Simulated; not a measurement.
# Changed inputs in constrained RPA: MnBr2 (1T sheet), part 2 of 2

Wanted: the sensitivity and cost of U and J for MnBr2 (1T sheet).

Constrained RPA on LDA, plane waves, PAW.

So far. Step 4 (Changed: 3×3×1 mesh): On the Mn t2g shell, screening brings the on-site interaction from 17.5 eV down to U = 2.97 eV.

**7. Changed: a ferromagnetic parent under the window of the non-magnetic state**

The input, input.yaml:

```yaml
crystal:
  lattice:
    - [2.45827499, 0.0, -2.45827499]
    - [-2.45827499, 2.45827499, 0.0]
    - [17.33064614, 17.33064614, 17.33064614]
  atoms:
    - { symbol: Mn, position: [0.0, 0.0, 0.3182933598] }
    - { symbol: Br, position: [0.3333333333, 0.6666666667, 0.3625918707] }
    - { symbol: Br, position: [0.6666666667, 0.3333333333, 0.2739948488] }
  periodic: [true, true, false]
kpoints:
  mp_grid: { grid: [9, 9, 1] }
hamiltonian:
  xc: lda
scf:
  occupations: { method: gaussian, width: 0.08 }
  n_extra_bands: 19
  max_iter: 80
  lower_state_search: "off"
output:
  crpa:
    kmesh: [6, 6, 1]
    target_bands: [v3, v1]
    projections: [{ species: Mn, l: d, shell: 3, orbitals: [dxz, dyz, dxy] }]
magnetization:
  spin_polarized: true
  initial_magnetization: 2.0
```

The run is started by

```sh
$ dft run input.yaml --threads 8 --pin off --max-ram 14745MiB --backend cpu --events-out ev --progress --plain --runs-dir out
```

Numbers of over 12 decimals in the logs are rounded to 6 here.

The log of the run:

```text
[...]
Crystal: 3 atoms, lattice volume = 314.193 Å³
Basis set: ecut = 420 eV, 6131 PW (Γ)
Bands: 34, of which v1, the nominal top of the filled ones, is band 15 counted from 1 (14 counted from 0)
Symmetry: 12 space group operations
[...]
k-points: 12 of 81
[...]
Starting moments: Σ|m| = 2 μB on 3 of 3 sites
[...]
screened uu, to within: U = 3.1e-3 eV, U' = 3.1e-3 eV, J = 7.1e-4 eV
      screened ud, to within: U = 3.1e-3 eV, U' = 3.1e-3 eV, J = 7.0e-4 eV
      screened dd, to within: U = 3.0e-3 eV, U' = 3.0e-3 eV, J = 6.9e-4 eV
      bare: V = 16.9175 eV, V' = 15.6994 eV, J = 0.5883 eV
      bare uu: V = 17.2374 eV, V' = 15.9917 eV, J = 0.6043 eV
      bare ud: V = 16.9143 eV, V' = 15.6969 eV, J = 0.5880 eV
      bare dd: V = 16.6042 eV, V' = 15.4120 eV, J = 0.5730 eV
[...]
[key lines of the parts left out:]
SCF converged after 17 iterations
Magnetization: 1.0369 μB (15.0185 up, 13.9815 down)
Free energy (F): -9229.458199 eV
Fermi energy:    -4.017547 eV
```

It took 3 min on 8 threads of Arm Neoverse V2, shared host; peak memory 2.7 GiB.

The run ended normally, though the input holds a fault or crude settings.

The fault put into this input: a ferromagnetic parent under the window of the non-magnetic state. It printed U = 2.71 eV, which is no property of the model meant.

**8. Changed: strain -3%**

The cell differs from the one that the last finished run ended in (a 3.477 → 3.372 Å, b 3.477 → 3.372 Å).

Changes to input.yaml since step 7:

```diff
@@ -2,4 +2,4 @@
   lattice:
-    - [2.45827499, 0.0, -2.45827499]
-    - [-2.45827499, 2.45827499, 0.0]
+    - [2.3845267403, 0.0, -2.3845267403]
+    - [-2.3845267403, 2.3845267403, 0.0]
     - [17.33064614, 17.33064614, 17.33064614]
@@ -17,3 +17,3 @@
   n_extra_bands: 19
-  max_iter: 80
+  max_iter: 150
   lower_state_search: "off"
@@ -24,4 +24,6 @@
     projections: [{ species: Mn, l: d, shell: 3, orbitals: [dxz, dyz, dxy] }]
-magnetization:
-  spin_polarized: true
-  initial_magnetization: 2.0
+  local_orbitals:
+    kmesh: [12, 12, 1]
+    orbitals: [{ species: Mn, l: d, shell: 3, orbitals: [dxz, dyz, dxy] }]
+    window: { bands: [v3, v1] }
+    seedname: lo
```

The log of the run:

```text
[...]
Crystal: 3 atoms, lattice volume = 295.624 Å³
Basis set: ecut = 420 eV, 5825 PW (Γ)
Bands: 34, of which v1, the nominal top of the filled ones, is band 15 counted from 1 (14 counted from 0)
Symmetry: 12 space group operations
[...]
k-points: 12 of 81
[...]
the weakly bound empty levels are not read free of the cell's end (no_gap_told)
[...]
χ-basis size per q: N_G = 1049..1083
[...]
Site 0, 3D, 3 of 5 d orbitals (Wannier functions 1, 2, 3; wannier90's mr 2, 3, 5):
      screened: U = 2.7341 eV, U' = 1.9109 eV, J = 0.3887 eV
      screened, to within: U = 3.8e-3 eV, U' = 3.8e-3 eV, J = 6.6e-4 eV
      bare: V = 16.7419 eV, V' = 15.5405 eV, J = 0.5804 eV
[...]
[key lines of the parts left out:]
SCF converged after 9 iterations
Free energy (F): -9229.188455 eV
Fermi energy:    -4.277219 eV
```

Run time: 54 s. Hardware: 8 threads; peak memory 2.5 GiB; 6.6 min of CPU time.

This step gave:

* U: 2.734 eV
* U prime (inter-orbital): 1.911 eV
* J: 0.3887 eV
* bare V: 16.74 eV
* bare J: 0.5804 eV
* stated bound on U: 0.003738 eV
* U over bare V: 0.1633
* electrons in the window: 5.000
* head of the constrained inverse dielectric matrix: 0.5360
* least eigenvalue of the projection's overlap: 0.7824
* target functions: 3
* bands in the sums: 30
* r.m.s. miss of the model bands: 0.001711 eV
* width of the target bands: 1.383 eV
* weight of the projected orbitals in the window: 0.8955

On the Mn t2g shell, screening brings the on-site interaction from 16.7 eV down to U = 2.73 eV.

**9. Changed: strain +1.5%**

The cell differs from the one that the last finished run ended in (a 3.372 → 3.529 Å, b 3.372 → 3.529 Å).

Changes to input.yaml since step 8:

```diff
@@ -2,4 +2,4 @@
   lattice:
-    - [2.3845267403, 0.0, -2.3845267403]
-    - [-2.3845267403, 2.3845267403, 0.0]
+    - [2.4951491148, 0.0, -2.4951491148]
+    - [-2.4951491148, 2.4951491148, 0.0]
     - [17.33064614, 17.33064614, 17.33064614]
```

The log of the run:

```text
[...]
Crystal: 3 atoms, lattice volume = 323.690 Å³
Basis set: ecut = 420 eV, 6299 PW (Γ)
Bands: 34, of which v1, the nominal top of the filled ones, is band 15 counted from 1 (14 counted from 0)
Symmetry: 12 space group operations
[...]
k-points: 12 of 81
[...]
the weakly bound empty levels are not read free of the cell's end (no_gap_told)
[...]
χ-basis size per q: N_G = 1152..1184
[...]
Site 0, 3D, 3 of 5 d orbitals (Wannier functions 1, 2, 3; wannier90's mr 2, 3, 5):
      screened: U = 2.6822 eV, U' = 1.8481 eV, J = 0.3915 eV
      screened, to within: U = 4.5e-3 eV, U' = 4.5e-3 eV, J = 8.9e-4 eV
      bare: V = 17.1435 eV, V' = 15.9057 eV, J = 0.5992 eV
[...]
[key lines of the parts left out:]
SCF converged after 9 iterations
Free energy (F): -9229.254462 eV
Fermi energy:    -4.441216 eV
```

It took 69 s on 8 threads; peak memory 2.5 GiB.

This step gave:

```
U                                                 : 2.682 eV
U prime (inter-orbital)                           : 1.848 eV
J                                                 : 0.3915 eV
bare V                                            : 17.14 eV
bare J                                            : 0.5992 eV
stated bound on U                                 : 0.004405 eV
U over bare V                                     : 0.1565
electrons in the window                           : 5.000
head of the constrained inverse dielectric matrix : 0.5439
least eigenvalue of the projection's overlap      : 0.7934
target functions                                  : 3
bands in the sums                                 : 30
r.m.s. miss of the model bands                    : 6.42e-4 eV
width of the target bands                         : 1.043 eV
weight of the projected orbitals in the window    : 0.9143
```

On the Mn t2g shell, screening brings the on-site interaction from 17.1 eV down to U = 2.68 eV.

**10. Side by side**

Times are wall times on 8 threads of Arm Neoverse V2, shared host, good to a factor of about two.

```csv
run,bare V (eV),U (eV),J (eV),bound on U (eV),width (eV),time
target window,17.02,2.711,0.391,0.0038,1.15,65 s
9×9×1 mesh,16.99,2.674,0.390,0.0036,1.15,3.1 min
3×3×1 mesh,17.45,2.975,0.410,0.0045,1.15,18 s
strain -3%,16.74,2.734,0.389,0.0037,1.38,54 s
strain +1.5%,17.14,2.682,0.392,0.0044,1.04,69 s
```

**11. Outcome**

| Property | Result |
| --- | --- |
| target window | U 2.71 eV, J 0.39 eV |
| 9×9×1 mesh | U 2.67 eV, J 0.39 eV |
| 3×3×1 mesh | U 2.97 eV, J 0.41 eV |
| strain -3% | U 2.73 eV, J 0.39 eV |
| strain +1.5% | U 2.68 eV, J 0.39 eV |

**Reading.** 9×9×1 mesh moves U by −0.04 eV at 2.9 times the time. 3×3×1 mesh moves U by +0.26 eV at 0.28 times the time. Strain -3% moves U by +0.02 eV. Strain +1.5% moves U by −0.03 eV. The printed bound covers the solver alone, not the mesh. The parent state is non-magnetic and the interaction static (zero frequency); U depends on the window and the orbitals, so it belongs to this model alone. A model of the t2g bands alone assumes low spin; where the ion is high-spin, as for many Cr, Mn, Fe and Co compounds, the eg bands are needed too.

[Paths, hosts, dates, memory and timing lines, banners, echoed tables and standing remarks are left out of the program output.]

[Logs are printed without paths, hosts, clocks, repeated set-up lines and the standing remarks that a program may print on its own settings, such as how far it seeks lower states.]

[Runs of the session that timed out or met a known fault of the program may be left out.]

[Hosts, paths, dates, database ids (printed as entryN), source tags and the programs' standing remarks are cut or masked in the printed files.]
